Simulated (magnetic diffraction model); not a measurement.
# Solving a magnetic structure from powder neutron data: Er3As3Au2

Space group P6_3/mmc (no. 194), a = 4.3470 Å, c = 22.7510 Å.

| site | atom | x | y | z |
| --- | --- | --- | --- | --- |
| 4e | Au | 0 | 0 | 0.1842 |
| 2c | Er | 1/3 | 2/3 | 1/4 |
| 4f | Er | 1/3 | 2/3 | 0.0745 |
| 2a | As | 0 | 0 | 1/2 |
| 4f | As | 1/3 | 2/3 | 0.6532 |

The compound is invented for this exercise: a known structure type with other elements, its cell scaled to their sizes and not relaxed.

Only Er is taken to order (form factors of Er3+); orders and moment sizes are assumed, and not adapted to the symmetry. Radiation: neutrons of λ = 2.52 Å, 1.5° to 90°; isotropic B of 0.53 Å² (Au), 0.48 Å² (Er) and 0.53 Å² (As). Simulated constant-wavelength pattern: nuclear and magnetic terms add, the magnetic one as |2.695 fm × Σ f S⊥ exp(2πi Q·r) exp(−B s²)|², summed over all Q at one angle with the factor 1/(sin²θ cos θ). For a modulated order the moment at position r is S exp(−2πi k·r) + c.c., with S = m/2 for a sine wave of amplitude m and S = m(u + iv)/2 for moments turning in a plane, u and v being orthogonal unit vectors in it; the phase factor of the sum at Q = H + k is then exp(2πi H·r). Free-ion form factors, Sears's scattering lengths of 1992, no absorption; a label names one of the reflections at its angle. The strongest nuclear line in the range is 100, and lines under 0.2 are left out.

Above the ordering temperature:

```csv
2θ (°),index,I
12.72,(0 0 2),10.9
38.82,(0 0 6),1.5
39.11,(1 0 0),1.0
39.66,(1 0 1),1.9
41.29,(1 0 2),0.7
43.88,(1 0 3),1.8
47.33,(1 0 4),8.5
51.49,(1 0 5),74.8
52.60,(0 0 8),2.1
56.28,(1 0 6),48.6
61.62,(1 0 7),13.3
67.26,(0 0 10),0.4
67.46,(1 0 8),3.0
70.86,(1 1 0),100.0
72.34,(1 1 2),2.7
73.80,(1 0 9),9.3
80.65,(1 0 10),32.3
83.30,(0 0 12),11.1
83.86,(1 1 6),2.7
84.04,(2 0 0),0.3
84.39,(2 0 1),0.6
85.45,(2 0 2),0.2
```
(The table stops after 22 lines; 3 more lie at higher angle.)

Below it (cell unchanged):

| 2θ (°) | I |
| --- | --- |
| 11.44 | 74.0 |
| 12.72 | 10.9 |
| 14.00 | 49.4 |
| 24.30 | 8.6 |
| 26.90 | 7.0 |
| 37.47 | 1.1 |
| 38.82 | 1.5 |
| 39.11 | 1.0 |
| 39.13 | 0.9 |
| 39.66 | 1.9 |
| 40.16 | 0.9 |
| 40.88 | 4.5 |
| 41.29 | 0.7 |
| 41.73 | 4.4 |
| 43.29 | 24.0 |
| 43.88 | 1.8 |
| 44.51 | 23.4 |
| 46.58 | 2.1 |
| 47.33 | 8.5 |
| 48.11 | 2.1 |
| 50.61 | 0.4 |
| 51.19 | 5.1 |
| 51.49 | 74.8 |
| 52.40 | 0.4 |
| 52.60 | 2.1 |
| 54.02 | 4.5 |
| 55.28 | 0.5 |
| 56.28 | 48.6 |
| 57.31 | 0.5 |
| 60.51 | 0.9 |
| 61.62 | 13.3 |
| 62.74 | 0.9 |
| 65.74 | 0.4 |
| 66.25 | 3.6 |
| 67.26 | 0.4 |
| 67.46 | 3.0 |
(The table stops after 36 lines; 32 more lie at higher angle.)

**Question.** Find the propagation vector, then choose among these models:
A. moments turning in the plane of [010] and [001], 5.5 μB on Er; signs + at (1/3, 2/3, 1/4), + at (2/3, 1/3, 3/4), − at (1/3, 2/3, 0.0745), − at (2/3, 1/3, 0.9255), − at (2/3, 1/3, 0.5745), − at (1/3, 2/3, 0.4255)
B. a sine wave with moments along [100] (amplitudes given), 5.5 μB on Er; signs + at (1/3, 2/3, 1/4), + at (2/3, 1/3, 3/4), − at (1/3, 2/3, 0.0745), − at (2/3, 1/3, 0.9255), − at (2/3, 1/3, 0.5745), − at (1/3, 2/3, 0.4255)
C. moments turning in the plane of [100] and [010], 5.5 μB on Er; signs + at (1/3, 2/3, 1/4), + at (2/3, 1/3, 3/4), − at (1/3, 2/3, 0.0745), − at (2/3, 1/3, 0.9255), − at (2/3, 1/3, 0.5745), − at (1/3, 2/3, 0.4255)
D. a sine wave with moments along [010] (amplitudes given), 5.5 μB on Er; signs + at (1/3, 2/3, 1/4), + at (2/3, 1/3, 3/4), − at (1/3, 2/3, 0.0745), − at (2/3, 1/3, 0.9255), − at (2/3, 1/3, 0.5745), − at (1/3, 2/3, 0.4255)

The new lines index as (0 0 9/5) at 11.44°, (0 0 11/5) at 14.00°, (0 0 19/5) at 24.30° and (0 0 21/5) at 26.90°, that is as H ± k with k = (0 0 1/5). Satellites come in pairs about each point of the reciprocal lattice. Below the range, at 1.27°, lies the magnetic line (0 0 1/5) with 1266.

Magnetic intensity, observed (below minus above) and for each model:

| 2θ (°) | index | observed | A | B | C | D |
| --- | --- | --- | --- | --- | --- | --- |
| 11.44 | (0 0 9/5) | 74.0 | 74.0 | 74.0 | 148.1 | 74.0 |
| 14.00 | (0 0 11/5) | 49.4 | 49.4 | 49.4 | 98.7 | 49.4 |
| 43.29 | (1 0 14/5) | 24.0 | 57.5 | 24.0 | 48.0 | 24.0 |
| 44.51 | (1 0 16/5) | 23.4 | 53.5 | 23.4 | 46.9 | 23.4 |
| 72.06 | (1 1 9/5) | 5.2 | 15.2 | 5.2 | 10.5 | 5.2 |
| 72.49 | (1 0 44/5) | 10.1 | 14.0 | 10.1 | 20.2 | 10.1 |
| 72.65 | (1 1 11/5) | 5.2 | 14.9 | 5.2 | 10.5 | 5.2 |
| 75.12 | (1 0 46/5) | 9.5 | 12.9 | 9.5 | 19.0 | 9.5 |

Models B and D match alike on every line, so these data can't choose among them (such ties are often domains of one structure).

The structure used: k = (0 0 1/5), a sine wave with moments along [010] (amplitudes given), 5.5 μB on Er; signs + at (1/3, 2/3, 1/4), + at (2/3, 1/3, 3/4), − at (1/3, 2/3, 0.0745), − at (2/3, 1/3, 0.9255), − at (2/3, 1/3, 0.5745), − at (1/3, 2/3, 0.4255).

[Logs are printed without paths, hosts, clocks, repeated set-up lines and the standing remarks that a program may print on its own settings, such as how far it seeks lower states.]
